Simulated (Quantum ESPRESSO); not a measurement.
# Rb3SeF (invented, antiperovskite type): band edges, effective masses and transport, part 3 of 5

Aim: where do the bands of Rb3SeF (invented, antiperovskite type) have their extrema, how heavy are electrons and holes, and what Seebeck coefficient follows?

Quantum ESPRESSO 7.5; DFT PBEsol, scalar-relativistic, plane waves, GBRV ultrasoft pseudopotentials.

So far, gap on the ground-state mesh (eV): step 2 (a first look on a coarse mesh) 1.59; step 3 (relaxing cell and atoms, occupations fixed, SCF threshold …) 1.59. The relaxed cell has a = 6.402 Å (conventional setting).

**4. Ground state**

The self-consistent density of the unstrained cell, on which its band runs build.

Contents of scf.in:

```
 &control
    calculation='scf',
    prefix='x',
    outdir='./tmp',
    pseudo_dir='./pseudo',
    tprnfor=.true.,
    tstress=.true.,
 /
 &system
    ibrav=0,
    nat=5,
    ntyp=3,
    ecutwfc=45.0,
    ecutrho=270.0,
    occupations='fixed',
    nbnd=22,
 /
 &electrons
    conv_thr=1.0d-12,
    mixing_beta=0.7,
    electron_maxstep=100,
 /
ATOMIC_SPECIES
 F      18.9984  F.upf
 Se     78.9710  Se.upf
 Rb     85.4678  Rb.upf
CELL_PARAMETERS angstrom
     6.402488798    0.000000000    0.000000000
     0.000000000    6.402488798    0.000000000
     0.000000000    0.000000000    6.402488798
ATOMIC_POSITIONS crystal
 F      0.000000000   0.000000000   0.000000000
 Se     0.500000000   0.500000000   0.500000000
 Rb     0.500000000   0.500000000   0.000000000
 Rb     0.500000000   0.000000000   0.500000000
 Rb     0.000000000   0.500000000   0.500000000
K_POINTS automatic
 4 4 4 0 0 0
```

Command:

```sh
OMP_NUM_THREADS=1 mpirun -n 4 pw.x -nk 4 -in scf.in > scf.out
```

Log:

```text
[banner, memory and clock lines left out]
Program PWSCF v.7.5

     Message from routine setup:
     using ibrav=0 with symmetry is DISCOURAGED, use correct ibrav instead

     G-vector sticks info

     bravais-lattice index     =            0
     lattice parameter (alat)  =      12.0990  a.u.
     unit-cell volume          =    1771.1000 (a.u.)^3
     number of atoms/cell      =            5
     number of atomic types    =            3
     number of electrons       =        40.00
     number of Kohn-Sham states=           22
     kinetic-energy cutoff     =      45.0000  Ry
     charge density cutoff     =     270.0000  Ry
     scf convergence threshold =      1.0E-12
     mixing beta               =       0.7000
     number of iterations used =            8  plain     mixing
     Exchange-correlation= SLA  PW   PSX  PSC
                           (   1   4  10   8   0   0   0)

     celldm(1)=  12.098950  celldm(2)=   0.000000  celldm(3)=   0.000000
     celldm(4)=   0.000000  celldm(5)=   0.000000  celldm(6)=   0.000000

     crystal axes: (cart. coord. in units of alat)
               a(1) = (   1.000000   0.000000   0.000000 )
               a(2) = (   0.000000   1.000000   0.000000 )
               a(3) = (   0.000000   0.000000   1.000000 )

     reciprocal axes: (cart. coord. in units 2 pi/alat)
               b(1) = (  1.000000  0.000000  0.000000 )
               b(2) = (  0.000000  1.000000  0.000000 )
               b(3) = (  0.000000  0.000000  1.000000 )

     PseudoPot. # 1 for F  read from file:
     ./pseudo/F.upf
     Pseudo is Ultrasoft, Zval =  7.0
     Using radial grid of  799 points,  4 beta functions with:
                l(1) =   0
                l(2) =   0
                l(3) =   1
                l(4) =   1
     Q(r) pseudized with  8 coefficients,  rinner =    0.950   0.950   0.950

     PseudoPot. # 2 for Se read from file:
     ./pseudo/Se.upf
     Pseudo is Ultrasoft + core correction, Zval =  6.0
     Using radial grid of  877 points,  6 beta functions with:
                l(1) =   0
                l(2) =   0
                l(3) =   1
                l(4) =   1
                l(5) =   2
                l(6) =   2
     Q(r) pseudized with  8 coefficients,  rinner =    1.300   1.300   1.300
                                                       1.300   1.300

     PseudoPot. # 3 for Rb read from file:
     ./pseudo/Rb.upf
     Pseudo is Ultrasoft + core correction, Zval =  9.0
     Using radial grid of  881 points,  6 beta functions with:
                l(1) =   0
                l(2) =   0
                l(3) =   1
                l(4) =   1
                l(5) =   2
                l(6) =   2
     Q(r) pseudized with  8 coefficients,  rinner =    1.900   1.900   1.900
                                                       1.900   1.900

     atomic species   valence    mass     pseudopotential
     F                 7.00    18.99840     F ( 1.00)
     Se                6.00    78.97100     Se( 1.00)
     Rb                9.00    85.46780     Rb( 1.00)

     48 Sym. Ops., with inversion, found

   Cartesian axes

     site n.     atom                  positions (alat units)
         1        F      tau(   1) = (   0.0000000   0.0000000   0.0000000  )
         2        Se     tau(   2) = (   0.5000000   0.5000000   0.5000000  )
         3        Rb     tau(   3) = (   0.5000000   0.5000000   0.0000000  )
         4        Rb     tau(   4) = (   0.5000000   0.0000000   0.5000000  )
         5        Rb     tau(   5) = (   0.0000000   0.5000000   0.5000000  )

     number of k points=    10
                       cart. coord. in units 2pi/alat
        k(    1) = (   0.0000000   0.0000000   0.0000000), wk =   0.0312500
        k(    2) = (   0.0000000   0.0000000   0.2500000), wk =   0.1875000
        k(    3) = (   0.0000000   0.0000000  -0.5000000), wk =   0.0937500
        k(    4) = (   0.0000000   0.2500000   0.2500000), wk =   0.3750000
        k(    5) = (   0.0000000   0.2500000  -0.5000000), wk =   0.3750000
        k(    6) = (   0.0000000  -0.5000000  -0.5000000), wk =   0.0937500
        k(    7) = (   0.2500000   0.2500000   0.2500000), wk =   0.2500000
        k(    8) = (   0.2500000   0.2500000  -0.5000000), wk =   0.3750000
        k(    9) = (   0.2500000  -0.5000000  -0.5000000), wk =   0.1875000
        k(   10) = (  -0.5000000  -0.5000000  -0.5000000), wk =   0.0312500

     Dense  grid:   132931 G-vectors     FFT dimensions: (  64,  64,  64)

     Smooth grid:    72455 G-vectors     FFT dimensions: (  54,  54,  54)

     Initial potential from superposition of free atoms

     starting charge      38.4827, renormalised to      40.0000

     negative rho (up, down):  2.204E-01 0.000E+00
     Starting wfcs are   38 randomized atomic wfcs

     per-process dynamical memory:    96.9 Mb

     Self-consistent Calculation

     iteration #  1     ecut=    45.00 Ry     beta= 0.70
     Davidson diagonalization with overlap
     ethr =  1.00E-02,  avg # of iterations =  2.0

     negative rho (up, down):  2.091E-01 0.000E+00

     total energy              =    -251.26499970 Ry
     estimated scf accuracy    <       0.57534842 Ry

     iteration #  2     ecut=    45.00 Ry     beta= 0.70
     Davidson diagonalization with overlap
     ethr =  1.44E-03,  avg # of iterations =  3.0

     negative rho (up, down):  2.119E-01 0.000E+00

     total energy              =    -251.38203929 Ry
     estimated scf accuracy    <       0.35090707 Ry

     iteration #  3     ecut=    45.00 Ry     beta= 0.70
     Davidson diagonalization with overlap
     ethr =  8.77E-04,  avg # of iterations =  2.0

     negative rho (up, down):  2.132E-01 0.000E+00

     total energy              =    -251.46304498 Ry
     estimated scf accuracy    <       0.02712725 Ry

     iteration #  4     ecut=    45.00 Ry     beta= 0.70
     Davidson diagonalization with overlap
     ethr =  6.78E-05,  avg # of iterations =  2.8

     negative rho (up, down):  2.135E-01 0.000E+00

     total energy              =    -251.46817621 Ry
     estimated scf accuracy    <       0.00960578 Ry

     iteration #  5     ecut=    45.00 Ry     beta= 0.70
     Davidson diagonalization with overlap
     ethr =  2.40E-05,  avg # of iterations =  3.0

     negative rho (up, down):  2.133E-01 0.000E+00

     total energy              =    -251.47007656 Ry
     estimated scf accuracy    <       0.00059617 Ry

     iteration #  6     ecut=    45.00 Ry     beta= 0.70
     Davidson diagonalization with overlap
     ethr =  1.49E-06,  avg # of iterations =  3.8

     negative rho (up, down):  2.132E-01 0.000E+00

     total energy              =    -251.47022526 Ry
     estimated scf accuracy    <       0.00002881 Ry

     iteration #  7     ecut=    45.00 Ry     beta= 0.70
     Davidson diagonalization with overlap
     ethr =  7.20E-08,  avg # of iterations =  4.5

     negative rho (up, down):  2.131E-01 0.000E+00

     total energy              =    -251.47023579 Ry
     estimated scf accuracy    <       0.00000007 Ry

     iteration #  8     ecut=    45.00 Ry     beta= 0.70
     Davidson diagonalization with overlap
     ethr =  1.83E-10,  avg # of iterations =  6.4

     negative rho (up, down):  2.130E-01 0.000E+00

     total energy              =    -251.47023607 Ry
     estimated scf accuracy    <       0.00000013 Ry

     iteration #  9     ecut=    45.00 Ry     beta= 0.70
     Davidson diagonalization with overlap
     ethr =  1.83E-10,  avg # of iterations =  3.9

     negative rho (up, down):  2.130E-01 0.000E+00

     total energy              =    -251.47023611 Ry
     estimated scf accuracy    <       0.00000001 Ry

     iteration # 10     ecut=    45.00 Ry     beta= 0.70
     Davidson diagonalization with overlap
     ethr =  3.15E-11,  avg # of iterations =  2.0

     negative rho (up, down):  2.130E-01 0.000E+00

     total energy              =    -251.47023611 Ry
     estimated scf accuracy    <          2.2E-11 Ry

     iteration # 11     ecut=    45.00 Ry     beta= 0.70
     Davidson diagonalization with overlap
     ethr =  1.00E-13,  avg # of iterations =  8.9

     negative rho (up, down):  2.130E-01 0.000E+00

     total energy              =    -251.47023611 Ry
     estimated scf accuracy    <          6.6E-11 Ry

     iteration # 12     ecut=    45.00 Ry     beta= 0.70
     Davidson diagonalization with overlap
     ethr =  1.00E-13,  avg # of iterations =  3.0

     negative rho (up, down):  2.130E-01 0.000E+00

     total energy              =    -251.47023611 Ry
     estimated scf accuracy    <          6.9E-12 Ry

     iteration # 13     ecut=    45.00 Ry     beta= 0.70
     Davidson diagonalization with overlap
     ethr =  1.00E-13,  avg # of iterations =  2.0

     negative rho (up, down):  2.130E-01 0.000E+00

     End of self-consistent calculation

          k = 0.0000 0.0000 0.0000 (  9045 PWs)   bands (ev):

   -25.7587 -25.7389 -25.7389 -17.8123 -10.0028 -10.0028 -10.0028  -9.9174
    -9.9174  -9.9174  -9.7495  -9.7495  -9.7495  -9.4124   0.3745   0.3745
     0.3745   1.0012   1.0012   1.0012   2.5936   4.8890

          k = 0.0000 0.0000 0.2500 (  8986 PWs)   bands (ev):

   -25.7562 -25.7414 -25.7389 -17.8123 -10.1289  -9.9877  -9.9877  -9.9351
    -9.9225  -9.9225  -9.9188  -9.7599  -9.7599  -9.0241   0.3463   0.3746
     0.3746   0.5210   0.9562   0.9562   2.9901   4.7193

          k = 0.0000 0.0000-0.5000 (  9026 PWs)   bands (ev):

   -25.7521 -25.7453 -25.7389 -17.8123 -10.2753  -9.9663  -9.9663  -9.9540
    -9.9332  -9.9332  -9.9202  -9.7709  -9.7709  -8.7785   0.1188   0.3264
     0.3748   0.3748   0.9129   0.9129   3.7044   4.0282

          k = 0.0000 0.2500 0.2500 (  9036 PWs)   bands (ev):

   -25.7539 -25.7421 -25.7403 -17.8123 -10.3160  -9.9729  -9.9728  -9.9560
    -9.9301  -9.9252  -9.8956  -9.7723  -9.7197  -8.8103   0.3196   0.3373
     0.3740   0.4864   0.5388   0.9135   3.3502   4.9077

          k = 0.0000 0.2500-0.5000 (  9070 PWs)   bands (ev):

   -25.7501 -25.7453 -25.7408 -17.8123 -10.4437  -9.9897  -9.9514  -9.9425
    -9.9370  -9.9330  -9.8804  -9.7862  -9.7090  -8.6180   0.0666   0.2891
     0.3735   0.3839   0.5013   0.8725   4.0821   4.2344

          k = 0.0000-0.5000-0.5000 (  9076 PWs)   bands (ev):

   -25.7455 -25.7453 -25.7453 -17.8123 -10.5625 -10.0103  -9.9371  -9.9371
    -9.9329  -9.9329  -9.8594  -9.8051  -9.6728  -8.4594   0.0208   0.0208
     0.3722   0.3873   0.3873   0.8337   4.8236   4.8236

          k = 0.2500 0.2500 0.2500 (  9033 PWs)   bands (ev):

   -25.7520 -25.7421 -25.7421 -17.8123 -10.4667  -9.9785  -9.9735  -9.9735
    -9.9100  -9.9100  -9.8885  -9.7251  -9.7251  -8.6422   0.3076   0.3346
     0.3346   0.4779   0.4871   0.4871   3.6833   5.1430

          k = 0.2500 0.2500-0.5000 (  9010 PWs)   bands (ev):

   -25.7487 -25.7453 -25.7421 -17.8123 -10.5790  -9.9927  -9.9843  -9.9744
    -9.9052  -9.8856  -9.8772  -9.7311  -9.7036  -8.4785   0.0355   0.2845
     0.3674   0.3804   0.4189   0.4725   4.4222   4.4328

          k = 0.2500-0.5000-0.5000 (  9012 PWs)   bands (ev):

   -25.7454 -25.7453 -25.7453 -17.8123 -10.6837 -10.0103  -9.9883  -9.9883
    -9.8815  -9.8815  -9.8594  -9.7264  -9.6727  -8.3365   0.0045   0.0045
     0.3664   0.3724   0.3724   0.3782   4.8232   5.0293

          k =-0.5000-0.5000-0.5000 (  9104 PWs)   bands (ev):

   -25.7453 -25.7453 -25.7453 -17.8122 -10.7810 -10.0103 -10.0103 -10.0103
    -9.8593  -9.8593  -9.8593  -9.6726  -9.6726  -8.2088  -0.0136  -0.0136
    -0.0136   0.3606   0.3606   0.3606   5.0089   5.5445

     highest occupied, lowest unoccupied level (ev):     1.0012    2.5936

!    total energy              =    -251.47023611 Ry
     estimated scf accuracy    <          2.3E-13 Ry

     The total energy is the sum of the following terms:
     one-electron contribution =    -115.59083281 Ry
     hartree contribution      =      68.46657050 Ry
     xc contribution           =     -77.69227069 Ry
     ewald contribution        =    -126.65370311 Ry

     convergence has been achieved in  13 iterations

     negative rho (up, down):  2.130E-01 0.000E+00

     Forces acting on atoms (cartesian axes, Ry/au):

     atom    1 type  1   force =     0.00000000    0.00000000    0.00000000
     atom    2 type  2   force =     0.00000000    0.00000000    0.00000000
     atom    3 type  3   force =     0.00000000    0.00000000    0.00000000
     atom    4 type  3   force =     0.00000000    0.00000000    0.00000000
     atom    5 type  3   force =     0.00000000    0.00000000    0.00000000

     Total force =     0.000000     Total SCF correction =     0.000000

     Computing stress (Cartesian axis) and pressure

     negative rho (up, down):  2.130E-01 0.000E+00
          total   stress  (Ry/bohr**3)                   (kbar)     P=        0.00
   0.00000003   0.00000000   0.00000000            0.00        0.00        0.00
   0.00000000   0.00000003   0.00000000            0.00        0.00        0.00
   0.00000000   0.00000000   0.00000003            0.00        0.00        0.00

     XML data file, charge density, pseudopotentials, collected wavefunctions
```

Elapsed: 25 s, on 4 MPI ranks of Arm Neoverse V2, shared host; peak memory 0.25 GiB; 98 s of CPU time.

At this level the gap is 1.59 eV on the k-mesh of the self-consistent run, which can miss the band edges.

(Part 3 of 5 ends here.)

[Launcher and loader lines and one remark on files are left out of these logs.]

[Logs are printed without paths, hosts, clocks, repeated set-up lines and the standing remarks that a program may print on its own settings, such as how far it seeks lower states.]

[Hosts, paths, dates, database ids (printed as entryN), source tags and the programs' standing remarks are cut or masked in the printed files.]
